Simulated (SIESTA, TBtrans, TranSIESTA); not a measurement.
# 13 atomic layers of ZnSe(001), Se-terminated, between Fe(100) leads: electron transport, part 3 of 4

Aim: the magnetoresistance of 13 atomic layers of ZnSe(001), Se-terminated, between Fe(100) leads. The current runs along the third cell vector; the first and last atoms are layers of the leads.

SIESTA 5.4.2, TranSIESTA 5.4.2 and TBtrans 5.4.2; LDA, numerical atomic orbitals (SZP), PseudoDojo norm-conserving files converted to PSML; Green functions with half-infinite leads (the session's first sound run).

So far. Step 2 (Bulk run of the lead): SIESTA lists orbital radii in bohr. The longest on the lead's atoms, 6.52 bohr, is 3.45 Å, so two such orbitals overlap up to 6.90 Å; the nearest atoms of layers two apart are 10.11 Å apart. The projectors of the pseudopotentials let the Hamiltonian reach a little farther than the overlap. Step 3 (Self-consistent junction, 0 V, case parallel): The open region is not held to a fixed charge; it ends 8.4e-4 electron over neutrality, which is small.

## Step 4: T(E) at 0 V, case parallel

This step: LDA, numerical atomic orbitals (SZP), PseudoDojo norm-conserving files converted to PSML; open system by non-equilibrium Green functions (TBtrans 5.4.2).

With the Hamiltonian fixed, the transmission follows on an energy grid along the real axis; no further self-consistency is needed.

The input, TBT.fdf:

```
TS.Voltage 0 eV
%block TBT.k
  8 0 0 0.0
  0 8 0 0.0
  0 0 1 0.0
%endblock TBT.k
%block TBT.Contour.line
  from -1.02 eV to 1.02 eV
  delta 0.04 eV
  method mid-rule
%endblock TBT.Contour.line
TBT.T.Bulk true
TBT.DOS.Gf true
TBT.T.Eig 3
TBT.Elecs.Eta 0.0001 eV
%include DEV.fdf
```

Run with:

```console
> OMP_NUM_THREADS=1 mpirun -n 4 tbtrans TBT.fdf > parallel.tbt0.out
```

The program printed:

```text
[set-up: chosen lines alone; mixer, timer, moment and ruler lines and repeats of a warning are left out throughout]
                           *  WELCOME TO TBtrans  *
reinit: Reading from file TBT.fdf
reinit: System Label: DEV
tbt: Number of transport k-points = 34
tbt: Electronic temperature (reference)             =  300.0000 K
tbt: No applied bias
tbt:           >> Electrodes <<
tbt: >> Left
tbt:   Chemical shift                               =    0.000000 eV
tbt:   Electronic temperature                       =  300.000000 K
tbt:   Electrode self-energy imaginary Eta          =  0.1000E-03 eV
tbt: >> Right
tbt:   Chemical shift                               =    0.000000 eV
tbt:   Electronic temperature                       =  300.000000 K
tbt:   Electrode self-energy imaginary Eta          =  0.1000E-03 eV
ts:              >> TBtrans contour <<
 Left principal cell is perfect!
 Right principal cell is perfect!
Region (23): [A]-device
  [ 13 -- 35 ]
  [ 1 -- 12 ]
  [ 13 -- 18 ]
  [ 36 -- 47 ]
  [ 29 -- 35 ]
Region (5): [TRI] device region
tbt: [memory] sum of electrode and sparse: 13.324 MB
tbt: Estimated file size of DEV.TBT_UP.nc: 4.136 MB
[...]
Currents (ensure entire Fermi function window):
Left -> Right, V [V] / I [A]:  0.00000     V /  0.00000     A
Left -> Right, V [V] / P [W]:  0.00000     V /  0.00000     W
[...]
tbt: Estimated file size of DEV.TBT_DN.nc: 4.136 MB
[...]
Currents (ensure entire Fermi function window):
Left -> Right, V [V] / I [A]:  0.00000     V /  0.00000     A
Left -> Right, V [V] / P [W]:  0.00000     V /  0.00000     W
```

Elapsed: 6.1 min, on 4 MPI ranks of Arm Neoverse V1, shared host; peak memory 0.27 GiB.

This step gave:

- transmission of spin up: 1.87e-4
- transmission of spin down: 1.02e-5
- open channels, spin up: 4.058
- open channels, spin down: 1.343
- conductance: 1.12e-4 G₀
- conductance per area: 5.41e10 S/m²

Each spin. Table of transmission by energy, zero at the Fermi level:

| energy (eV) | up | down |
| --- | --- | --- |
| -1.000 | 2.2e-4 | 3.0e-5 |
| -0.920 | 3.0e-4 | 4.6e-5 |
| -0.800 | 3.2e-4 | 1.1e-4 |
| -0.720 | 2.0e-4 | 8.9e-4 |
| -0.600 | 1.6e-4 | 5.8e-5 |
| -0.520 | 2.5e-4 | 2.2e-5 |
| -0.440 | 1.7e-4 | 2.4e-5 |
| -0.320 | 1.6e-4 | 3.6e-5 |
| -0.240 | 1.6e-4 | 5.5e-4 |
| -0.160 | 1.8e-4 | 4.1e-6 |
| -0.040 | 2.0e-4 | 2.1e-5 |
| 0.000 | 1.9e-4 | 1.0e-5 |
| 0.040 | 2.0e-4 | 3.3e-5 |
| 0.160 | 2.3e-4 | 3.5e-5 |
| 0.240 | 2.4e-4 | 8.4e-5 |
| 0.320 | 2.7e-4 | 1.7e-5 |
| 0.440 | 3.6e-4 | 5.3e-5 |
| 0.520 | 4.4e-4 | 2.9e-5 |
| 0.600 | 5.7e-4 | 8.8e-6 |
| 0.720 | 9.2e-4 | 7.4e-5 |
| 0.800 | 0.00133 | 3.1e-4 |
| 0.920 | 0.00250 | 9.3e-4 |
| 1.000 | 0.00391 | 0.00107 |

At the mean Fermi level; k in fractions of b1, b2. Transmission by k, spin up:

| k1 | k2 | weight | t |
| --- | --- | --- | --- |
| -0.375 | 0 | 0.03125 | 0.001275 |
| -0.25 | 0 | 0.03125 | 1.73e-4 |
| -0.125 | 0 | 0.03125 | 2.96e-5 |
| 0 | 0 | 0.01562 | 0.001089 |
| 0.5 | 0 | 0.01562 | 0.00186 |
| -0.375 | 0.125 | 0.03125 | 5.09e-5 |
| -0.25 | 0.125 | 0.03125 | 1.33e-5 |
| -0.125 | 0.125 | 0.03125 | 2.88e-5 |
| 0 | 0.125 | 0.03125 | 2.98e-5 |
| 0.125 | 0.125 | 0.03125 | 2.88e-5 |
| 0.25 | 0.125 | 0.03125 | 1.33e-5 |
| 0.375 | 0.125 | 0.03125 | 5.09e-5 |
| 0.5 | 0.125 | 0.03125 | 1.03e-4 |
| -0.375 | 0.25 | 0.03125 | 7.79e-7 |
| -0.25 | 0.25 | 0.03125 | 3.82e-7 |
| -0.125 | 0.25 | 0.03125 | 1.34e-5 |
| 0 | 0.25 | 0.03125 | 1.73e-4 |
| 0.125 | 0.25 | 0.03125 | 1.34e-5 |
| 0.25 | 0.25 | 0.03125 | 3.82e-7 |
| 0.375 | 0.25 | 0.03125 | 7.79e-7 |
| 0.5 | 0.25 | 0.03125 | 9.10e-7 |
| -0.375 | 0.375 | 0.03125 | 2.37e-6 |
| -0.25 | 0.375 | 0.03125 | 7.83e-7 |
| -0.125 | 0.375 | 0.03125 | 5.14e-5 |
| 0 | 0.375 | 0.03125 | 0.001264 |
| 0.125 | 0.375 | 0.03125 | 5.14e-5 |
| 0.25 | 0.375 | 0.03125 | 7.83e-7 |
| 0.375 | 0.375 | 0.03125 | 2.37e-6 |
| 0.5 | 0.375 | 0.03125 | 4.58e-6 |
| -0.375 | 0.5 | 0.03125 | 4.63e-6 |
| -0.25 | 0.5 | 0.03125 | 9.20e-7 |
| -0.125 | 0.5 | 0.03125 | 1.04e-4 |
| 0 | 0.5 | 0.01562 | 0.001853 |
| 0.5 | 0.5 | 0.01562 | 2.20e-4 |

Mulliken DOS an atom, spin up over height of the atomic layer and energy from the Fermi level.

log10 of the mean of each cell in states/eV. Values, 12 rows by 16 columns:
```
-0.7 -0.9 -1.1 -1.5 -1.8 -2.2 -2.4 -2.4 -2.5 -2.2 -1.9 -1.5 -1.2 -0.9 -0.8 -0.7
-0.8 -0.9 -1.2 -1.5 -1.9 -2.3 -2.6 -2.7 -2.7 -2.3 -2.0 -1.6 -1.2 -1.0 -0.8 -0.8
-0.8 -0.9 -1.2 -1.6 -1.9 -2.4 -2.7 -2.8 -2.8 -2.4 -2.0 -1.6 -1.2 -1.0 -0.8 -0.8
-0.7 -0.9 -1.2 -1.6 -2.0 -2.4 -2.8 -2.9 -2.9 -2.4 -2.0 -1.6 -1.2 -0.9 -0.7 -0.6
-0.4 -0.7 -1.0 -1.6 -1.9 -2.4 -2.8 -2.8 -2.7 -2.3 -1.8 -1.5 -0.8 -0.5 -0.3 -0.2
-0.2 -0.5 -0.9 -1.5 -1.8 -2.3 -2.6 -2.8 -2.7 -2.3 -1.9 -1.5 -1.0 -0.5 -0.2 -0.1
-0.1 -0.4 -0.9 -1.6 -1.9 -2.4 -2.8 -3.0 -2.9 -2.4 -1.9 -1.6 -1.0 -0.5 -0.1 -0.1
-0.1 -0.4 -0.9 -1.5 -1.8 -2.4 -2.8 -3.0 -2.9 -2.4 -1.9 -1.5 -1.0 -0.4 -0.1 -0.1
 0.0 -0.3 -0.9 -1.5 -1.9 -2.4 -2.8 -3.0 -2.9 -2.4 -1.9 -1.6 -0.9 -0.4 -0.1 -0.2
 0.1 -0.2 -0.8 -1.5 -1.8 -2.3 -2.8 -2.9 -2.9 -2.3 -1.9 -1.5 -0.9 -0.2  0.1  0.0
 0.4 -0.1 -0.8 -1.4 -1.7 -2.2 -2.6 -2.8 -2.8 -2.2 -1.8 -1.4 -0.8 -0.1  0.3  0.3
 0.3  0.1 -0.8 -1.4 -1.7 -2.3 -2.7 -2.8 -2.8 -2.2 -1.8 -1.4 -0.8  0.0  0.3  0.3
```
Columns: height of the atomic layer (Å) from 9.20 to 34.2 (not evenly spaced); rows upwards: energy from the Fermi level (eV) from -1 to 1.

At the mean Fermi level; k in fractions of b1, b2. Transmission by k, spin down:

| k1 | k2 | weight | t |
| --- | --- | --- | --- |
| -0.375 | 0 | 0.03125 | 7.84e-5 |
| -0.25 | 0 | 0.03125 | 1.13e-5 |
| -0.125 | 0 | 0.03125 | 3.26e-7 |
| 0 | 0 | 0.01562 | 2.75e-7 |
| 0.5 | 0 | 0.01562 | 1.71e-11 |
| -0.375 | 0.125 | 0.03125 | 1.84e-6 |
| -0.25 | 0.125 | 0.03125 | 6.61e-7 |
| -0.125 | 0.125 | 0.03125 | 1.19e-8 |
| 0 | 0.125 | 0.03125 | 3.26e-7 |
| 0.125 | 0.125 | 0.03125 | 1.19e-8 |
| 0.25 | 0.125 | 0.03125 | 6.61e-7 |
| 0.375 | 0.125 | 0.03125 | 1.84e-6 |
| 0.5 | 0.125 | 0.03125 | 1.83e-11 |
| -0.375 | 0.25 | 0.03125 | 2.68e-5 |
| -0.25 | 0.25 | 0.03125 | 1.17e-5 |
| -0.125 | 0.25 | 0.03125 | 6.34e-7 |
| 0 | 0.25 | 0.03125 | 1.13e-5 |
| 0.125 | 0.25 | 0.03125 | 6.34e-7 |
| 0.25 | 0.25 | 0.03125 | 1.17e-5 |
| 0.375 | 0.25 | 0.03125 | 2.68e-5 |
| 0.5 | 0.25 | 0.03125 | 1.11e-11 |
| -0.375 | 0.375 | 0.03125 | 2.02e-6 |
| -0.25 | 0.375 | 0.03125 | 2.32e-5 |
| -0.125 | 0.375 | 0.03125 | 1.10e-6 |
| 0 | 0.375 | 0.03125 | 7.86e-5 |
| 0.125 | 0.375 | 0.03125 | 1.10e-6 |
| 0.25 | 0.375 | 0.03125 | 2.32e-5 |
| 0.375 | 0.375 | 0.03125 | 2.02e-6 |
| 0.5 | 0.375 | 0.03125 | 2.37e-11 |
| -0.375 | 0.5 | 0.03125 | 2.39e-11 |
| -0.25 | 0.5 | 0.03125 | 1.24e-11 |
| -0.125 | 0.5 | 0.03125 | 1.15e-11 |
| 0 | 0.5 | 0.01562 | 1.71e-11 |
| 0.5 | 0.5 | 0.01562 | 1.74e-5 |

Mulliken DOS an atom, spin down over height of the atomic layer and energy from the Fermi level.

log10 of the mean of each cell in states/eV. Values, 12 rows by 16 columns:
```
-0.1 -0.1 -1.0 -1.4 -1.8 -2.2 -2.4 -2.4 -2.4 -2.2 -1.8 -1.5 -1.1 -0.2  0.0  0.1
-0.3 -0.3 -1.3 -1.6 -2.0 -2.4 -2.6 -2.6 -2.6 -2.4 -2.0 -1.6 -1.3 -0.4 -0.3 -0.2
-0.4 -0.1 -0.7 -1.1 -1.8 -2.3 -2.7 -2.9 -2.8 -2.3 -1.9 -1.2 -0.8 -0.2 -0.4 -0.3
-0.7 -0.3 -1.0 -1.5 -2.1 -2.6 -3.0 -3.2 -3.1 -2.6 -2.2 -1.5 -1.1 -0.4 -0.6 -0.5
-0.7 -0.3 -1.2 -1.7 -2.1 -2.6 -3.0 -3.1 -3.1 -2.6 -2.1 -1.7 -1.2 -0.3 -0.6 -0.6
-0.4  0.0 -0.9 -1.5 -2.0 -2.5 -3.0 -3.2 -3.1 -2.6 -2.1 -1.6 -1.0 -0.1 -0.4 -0.7
-0.5 -0.2 -1.2 -1.9 -2.3 -2.9 -3.3 -3.4 -3.2 -2.7 -2.3 -1.8 -1.1 -0.1 -0.3 -0.7
-0.2 -0.2 -1.0 -1.8 -2.1 -2.6 -3.0 -3.1 -3.1 -2.6 -2.1 -1.8 -1.1 -0.2 -0.2 -0.5
-0.4 -0.4 -1.1 -1.9 -2.1 -2.7 -3.1 -3.3 -3.3 -2.7 -2.2 -1.9 -1.2 -0.5 -0.4 -0.4
-0.2 -0.3 -1.0 -1.7 -1.9 -2.5 -2.9 -3.0 -3.1 -2.5 -2.0 -1.7 -1.1 -0.4 -0.2 -0.2
 0.0 -0.1 -0.8 -1.6 -1.7 -2.3 -2.8 -2.9 -2.9 -2.3 -1.8 -1.5 -0.9 -0.1  0.0  0.0
 0.0 -0.2 -1.1 -1.9 -2.1 -2.7 -3.2 -3.2 -3.3 -2.7 -2.2 -1.9 -1.2 -0.2  0.0  0.0
```
Columns: height of the atomic layer (Å) from 9.20 to 34.2 (not evenly spaced); rows upwards: energy from the Fermi level (eV) from -1 to 1.

Each spin. Table of open channels of the lead by energy, zero at the Fermi level:

| energy (eV) | up | down |
| --- | --- | --- |
| -1.000 | 5.33 | 5.04 |
| -0.960 | 5.30 | 5.16 |
| -0.880 | 4.98 | 4.98 |
| -0.840 | 4.86 | 4.66 |
| -0.800 | 4.98 | 4.23 |
| -0.720 | 5.45 | 4.04 |
| -0.680 | 5.39 | 3.85 |
| -0.640 | 5.15 | 3.67 |
| -0.560 | 4.70 | 2.90 |
| -0.520 | 4.96 | 2.53 |
| -0.440 | 4.65 | 2.28 |
| -0.400 | 4.28 | 2.15 |
| -0.360 | 4.03 | 1.90 |
| -0.280 | 4.21 | 1.84 |
| -0.240 | 4.49 | 1.84 |
| -0.200 | 4.62 | 1.65 |
| -0.120 | 4.43 | 1.59 |
| -0.080 | 4.31 | 1.47 |
| -0.040 | 4.18 | 1.34 |
| 0.000 | 4.06 | 1.34 |
| 0.040 | 4.30 | 1.34 |
| 0.080 | 4.00 | 1.34 |
| 0.120 | 4.18 | 1.47 |
| 0.200 | 3.74 | 1.69 |
| 0.240 | 3.26 | 1.81 |
| 0.280 | 2.95 | 2.06 |
| 0.360 | 2.51 | 2.18 |
| 0.400 | 2.51 | 2.31 |
| 0.440 | 2.45 | 2.31 |
| 0.520 | 2.17 | 2.43 |
| 0.560 | 2.17 | 2.81 |
| 0.640 | 2.17 | 2.85 |
| 0.680 | 2.23 | 3.24 |
| 0.720 | 2.23 | 3.62 |
| 0.800 | 2.23 | 4.24 |
| 0.840 | 2.23 | 4.37 |
| 0.880 | 2.23 | 4.43 |
| 0.960 | 2.36 | 5.12 |
| 1.000 | 2.36 | 5.37 |

Each spin; device region. Density of states against energy, zero at the Fermi level; read off at these points; values in states/eV:

| energy (eV) | up | down |
| --- | --- | --- |
| -1.000 | 22.3 | 9.79 |
| -0.960 | 21.6 | 9.60 |
| -0.880 | 16.9 | 9.48 |
| -0.840 | 16.5 | 9.48 |
| -0.800 | 21.3 | 12.7 |
| -0.720 | 17.9 | 9.11 |
| -0.680 | 13.7 | 8.11 |
| -0.640 | 11.5 | 6.98 |
| -0.560 | 9.71 | 5.54 |
| -0.520 | 9.25 | 5.25 |
| -0.440 | 7.80 | 4.47 |
| -0.400 | 7.53 | 4.32 |
| -0.360 | 7.66 | 4.47 |
| -0.280 | 7.56 | 9.14 |
| -0.240 | 7.84 | 7.30 |
| -0.200 | 7.89 | 4.34 |
| -0.120 | 6.96 | 3.32 |
| -0.080 | 7.22 | 3.44 |
| -0.040 | 6.78 | 8.18 |
| 0.000 | 6.41 | 11.5 |
| 0.040 | 6.42 | 5.99 |
| 0.080 | 8.19 | 9.91 |
| 0.120 | 5.95 | 3.72 |
| 0.200 | 4.82 | 3.81 |
| 0.240 | 4.12 | 3.00 |
| 0.280 | 7.48 | 6.01 |
| 0.360 | 2.54 | 2.93 |
| 0.400 | 2.42 | 3.02 |
| 0.440 | 2.25 | 4.06 |
| 0.520 | 1.87 | 15.7 |
| 0.560 | 1.83 | 4.16 |
| 0.640 | 1.78 | 5.06 |
| 0.680 | 1.76 | 4.87 |
| 0.720 | 1.77 | 5.11 |
| 0.800 | 1.78 | 6.74 |
| 0.840 | 1.82 | 7.65 |
| 0.880 | 2.03 | 8.40 |
| 0.960 | 1.95 | 10.6 |
| 1.000 | 1.91 | 11.7 |

Table of eigenchannel transmission by energy, zero at the Fermi level:

| energy (eV) | channel 1 up | channel 2 up | channel 3 up | channel 1 down | channel 2 down |
| --- | --- | --- | --- | --- | --- |
| -1.000 | 1.9e-4 | 3.0e-5 | 6.9e-7 | 2.6e-5 | 3.2e-6 |
| -0.920 | 2.7e-4 | 3.1e-5 | 3.7e-7 | 4.3e-5 | 2.6e-6 |
| -0.800 | 2.9e-4 | 3.0e-5 | 1.9e-7 | 1.1e-4 | 1.6e-6 |
| -0.720 | 1.7e-4 | 3.2e-5 | 1.2e-6 | 8.9e-4 | 9.5e-7 |
| -0.600 | 1.4e-4 | 2.1e-5 | 5.9e-7 | 5.6e-5 | 2.0e-6 |
| -0.520 | 2.3e-4 | 1.9e-5 | 4.2e-7 | 2.0e-5 | 2.0e-6 |
| -0.400 | 1.5e-4 | 1.7e-5 | 2.8e-7 | 2.3e-5 | 1.6e-6 |
| -0.320 | 1.4e-4 | 1.7e-5 | 2.2e-7 | 3.4e-5 | 1.4e-6 |
| -0.200 | 1.5e-4 | 1.6e-5 | 1.6e-7 | 2.5e-5 | 4.3e-7 |
| -0.120 | 1.9e-4 | 1.8e-5 | 1.3e-7 | 5.4e-6 | 6.8e-8 |
| 0.000 | 1.6e-4 | 2.4e-5 | 1.1e-7 | 1.0e-5 | 6.2e-8 |
| 0.120 | 1.9e-4 | 3.1e-5 | 9.4e-8 | 2.7e-5 | 8.9e-8 |
| 0.200 | 2.0e-4 | 3.7e-5 | 3.4e-8 | 3.9e-5 | 1.4e-7 |
| 0.320 | 2.2e-4 | 4.9e-5 | 4.5e-9 | 1.7e-5 | 4.2e-7 |
| 0.400 | 2.6e-4 | 6.1e-5 | 8.9e-8 | 1.1e-5 | 7.2e-7 |
| 0.480 | 3.2e-4 | 7.7e-5 | 6.6e-8 | 5.7e-6 | 7.0e-7 |
| 0.600 | 4.6e-4 | 1.1e-4 | 5.9e-8 | 8.7e-6 | 7.9e-8 |
| 0.720 | 7.4e-4 | 1.7e-4 | 5.9e-8 | 7.3e-5 | 1.2e-6 |
| 0.800 | 0.00108 | 2.4e-4 | 7.2e-8 | 3.1e-4 | 2.7e-6 |
| 0.880 | 0.00165 | 3.5e-4 | 1.2e-7 | 6.8e-4 | 4.0e-6 |
| 1.000 | 0.00325 | 6.6e-4 | 2.0e-6 | 0.00106 | 9.9e-6 |

The conductance is 1.1e-4 G0. That is a thermal mean; T at the Fermi level itself gives 9.9e-5 G0, and T(E) is not smooth near it. The largest eigenchannels at the Fermi level pass 1.6e-4, 2.4e-5 and 1.0e-5 (means over the transverse mesh). By hand: With G0 = 2e²/h = 77.48 µS, G = 1.1e-4 × 77.48 µS = 0.00867 µS, a resistance of 115 MΩ a cell. Per area that is a resistance of 18.5 Ω µm². The largest transmission for spin up lies at k = (0.50, 0.00), 0.0019. The largest transmission for spin down lies at k = (0.00, 0.38), 7.9e-5.

## Step 5: The second electrode, moments turned, case antiparallel

This step: LDA, numerical atomic orbitals (SZP), PseudoDojo norm-conserving files converted to PSML; periodic bulk run (SIESTA 5.4.2).

System of this step: principal layer of the right lead, moments turned. The cell holds 12 atoms: 12 Fe. Cell: a = 4.002 Å, b = 4.002 Å, c = 8.490 Å, α = 90.0°, β = 90.0°, γ = 90.0°. The structure's axis is c.

With opposed moments the two leads differ, so the upper one needs an electrode run of its own, started with the moments turned.

The input, ELECR.fdf:

```
SystemLabel ELECR
NumberOfAtoms 12
NumberOfSpecies 3
%block ChemicalSpeciesLabel
  1 26 Fe
  2 34 Se
  3 30 Zn
%endblock ChemicalSpeciesLabel
LatticeConstant 1.0 Ang
%block LatticeVectors
  4.002224 0.000000 0.000000
  0.000000 4.002224 0.000000
  0.000000 0.000000 8.490000
%endblock LatticeVectors
AtomicCoordinatesFormat Ang
%block AtomicCoordinatesAndAtomicSpecies
  0.000000 0.000000 0.707500 1
  2.001112 2.001112 0.707500 1
  2.001112 0.000000 2.122500 1
  0.000000 2.001112 2.122500 1
  0.000000 0.000000 3.537500 1
  2.001112 2.001112 3.537500 1
  2.001112 0.000000 4.952500 1
  0.000000 2.001112 4.952500 1
  0.000000 0.000000 6.367500 1
  2.001112 2.001112 6.367500 1
  2.001112 0.000000 7.782500 1
  0.000000 2.001112 7.782500 1
%endblock AtomicCoordinatesAndAtomicSpecies
%block DM.InitSpin
  1 -2.50
  2 -2.50
  3 -2.50
  4 -2.50
  5 -2.50
  6 -2.50
  7 -2.50
  8 -2.50
  9 -2.50
  10 -2.50
  11 -2.50
  12 -2.50
%endblock DM.InitSpin
XC.Functional LDA
XC.Authors PW92
PAO.BasisSize SZP
PAO.EnergyShift 0.01 Ry
PAO.SplitNorm 0.15
Mesh.Cutoff 300 Ry
ElectronicTemperature 300 K
Spin polarized
MaxSCFIterations 200
SCF.MustConverge true
SCF.DM.Tolerance 0.0001
SCF.H.Tolerance 0.001 eV
SCF.Mixer.Method Pulay
SCF.Mixer.Weight 0.05
SCF.Mixer.History 10
WriteMullikenPop 1
%block kgrid.MonkhorstPack
  6 0 0 0.0
  0 6 0 0.0
  0 0 12 0.0
%endblock kgrid.MonkhorstPack
Diag.ParallelOverK true
TS.HS.Save true
TS.DE.Save true
```

Run with:

```console
> OMP_NUM_THREADS=1 mpirun -n 4 siesta ELECR.fdf > antiparallel.lead2.out
```

The program printed:

```text
[set-up: chosen lines alone; mixer, timer, moment and ruler lines and repeats of a warning are left out throughout]
                           *  WELCOME TO SIESTA  *
reinit: Reading from file ELECR.fdf
reinit: System Label: ELECR
Semicore shell(s) with  8 electrons included in the valence for Fe
Semicore shell(s) with 10 electrons included in the valence for Se
Semicore shell(s) with  8 electrons included in the valence for Zn
# WARNING: This information might be incomplete!
siesta: System type = bulk
initatomlists: Number of atoms, orbitals, and projectors:     12   156   216
redata: Spin configuration                          = collinear
redata: Mesh Cutoff                                 =   300.0000 Ry
redata: Max. number of SCF Iter                     =      200
Total number of electrons:   192.000000
siesta: k-grid: Number of k-points = 240
Attempting to read DM from file... Failed...
InitMesh: MESH = 48 x 48 x 90 = 207360
InitMesh: Mesh cutoff (required, used) =   300.000   310.579 Ry
[...]
iscf     Eharris(eV)        E_KS(eV)     FreeEng(eV)     dDmax    Ef(eV) dHmax(eV)
   scf:    1   -40806.938077   -40867.228611   -40867.249603  0.892436 -2.426901  6.960410
   scf:    2   -40871.279369   -40869.283731   -40869.305394  0.015385 -2.649530  6.248592
   scf:    3   -40880.724214   -40877.762590   -40877.790825  0.115674 -4.573122  0.364078
   scf:    4   -40877.848478   -40877.817742   -40877.845313  0.006258 -4.458700  0.126141
   scf:    5   -40877.887997   -40877.854292   -40877.878682  0.013098 -4.366631  0.210946
   scf:    6   -40877.861074   -40877.857735   -40877.881958  0.000575 -4.373612  0.174552
   scf:    7   -40877.871518   -40877.867502   -40877.891647  0.003557 -4.425974  0.019985
   scf:    8   -40877.867088   -40877.867305   -40877.891555  0.000572 -4.422663  0.008174
   scf:    9   -40877.868154   -40877.867714   -40877.891779  0.000712 -4.419264  0.006958
   scf:   10   -40877.868104   -40877.867900   -40877.891835  0.000553 -4.416265  0.007622
   scf:   11   -40877.868057   -40877.867971   -40877.891778  0.000574 -4.412603  0.014798
   scf:   12   -40877.867874   -40877.867926   -40877.891849  0.000570 -4.417502  0.001415
   scf:   13   -40877.867915   -40877.867921   -40877.891849  0.000029 -4.417934  0.000384
SCF Convergence by DM+H criterion
max |DM_out - DM_in|         :     0.0000286142
max |H_out - H_in|      (eV) :     0.0003836321
SCF cycle converged after 13 iterations
[...]
siesta: E_KS(eV) =           -40877.8679
[...]
Max    0.000000    constrained
[...]
siesta: Final energy (eV):
siesta:  Band Struct. =   -6903.850997
siesta:       Kinetic =   18905.332586
siesta:       Hartree =   10071.047358
siesta:         Edftu =       0.000000
siesta:       Eso     =       0.000000
siesta:    Ext. field =       0.000000
siesta:         Exch. =   -5308.667471
siesta:         Corr. =    -443.496560
siesta:     Bulk bias =       0.000000
siesta:   Exch.-corr. =   -5752.164031
siesta:  Ion-electron =  -40140.818307
siesta:       Ion-ion =  -23961.265527
siesta:       Ekinion =       0.000000
siesta: D3 dispersion =       0.000000
siesta:         Total =  -40877.867921
siesta:         Fermi =      -4.417934
[...]
WARNING: BASIS_ENTHALPY and BASIS_HARRIS_ENTHALPY files are deprecated. They will be removed in future releases.
[...]
Mulliken Atomic Populations:
Atom #   charge [q] valence [e]      Sz [e]  Species
     1     0.000000   16.000000   -2.106600  Fe
     2     0.000000   16.000000   -2.106600  Fe
     3     0.000000   16.000000   -2.106600  Fe
     4     0.000000   16.000000   -2.106600  Fe
     5     0.000000   16.000000   -2.106600  Fe
     6     0.000000   16.000000   -2.106600  Fe
     7    -0.000000   16.000000   -2.106600  Fe
     8    -0.000000   16.000000   -2.106600  Fe
     9    -0.000000   16.000000   -2.106600  Fe
    10    -0.000000   16.000000   -2.106600  Fe
    11    -0.000000   16.000000   -2.106600  Fe
    12    -0.000000   16.000000   -2.106600  Fe
-------------------------------------------
 Total     0.000000              -25.279204
[...]
Job completed
Job completed
```

Elapsed: 52 s, on 4 MPI ranks; peak memory 0.86 GiB.

Numbers from this step:

| Property | Result |
| --- | --- |
| orbitals | 156 |

Mulliken moment by atom:

| atom | Mulliken moment (μB) |
| --- | --- |
| Fe1 | -2.11 |
| Fe2 | -2.11 |
| Fe3 | -2.11 |
| Fe4 | -2.11 |
| Fe5 | -2.11 |
| Fe6 | -2.11 |
| Fe7 | -2.11 |
| Fe8 | -2.11 |
| Fe9 | -2.11 |
| Fe10 | -2.11 |
| Fe11 | -2.11 |
| Fe12 | -2.11 |

(Part 3 of 4 ends here.)

[Logs are printed without paths, hosts, clocks, repeated set-up lines and the standing remarks that a program may print on its own settings, such as how far it seeks lower states.]

[Hosts, paths, dates, database ids (printed as entryN), source tags and the programs' standing remarks are cut or masked in the printed files.]

[The hand estimate by Mott's formula is printed only where it lies within 25 % of the full integral.]
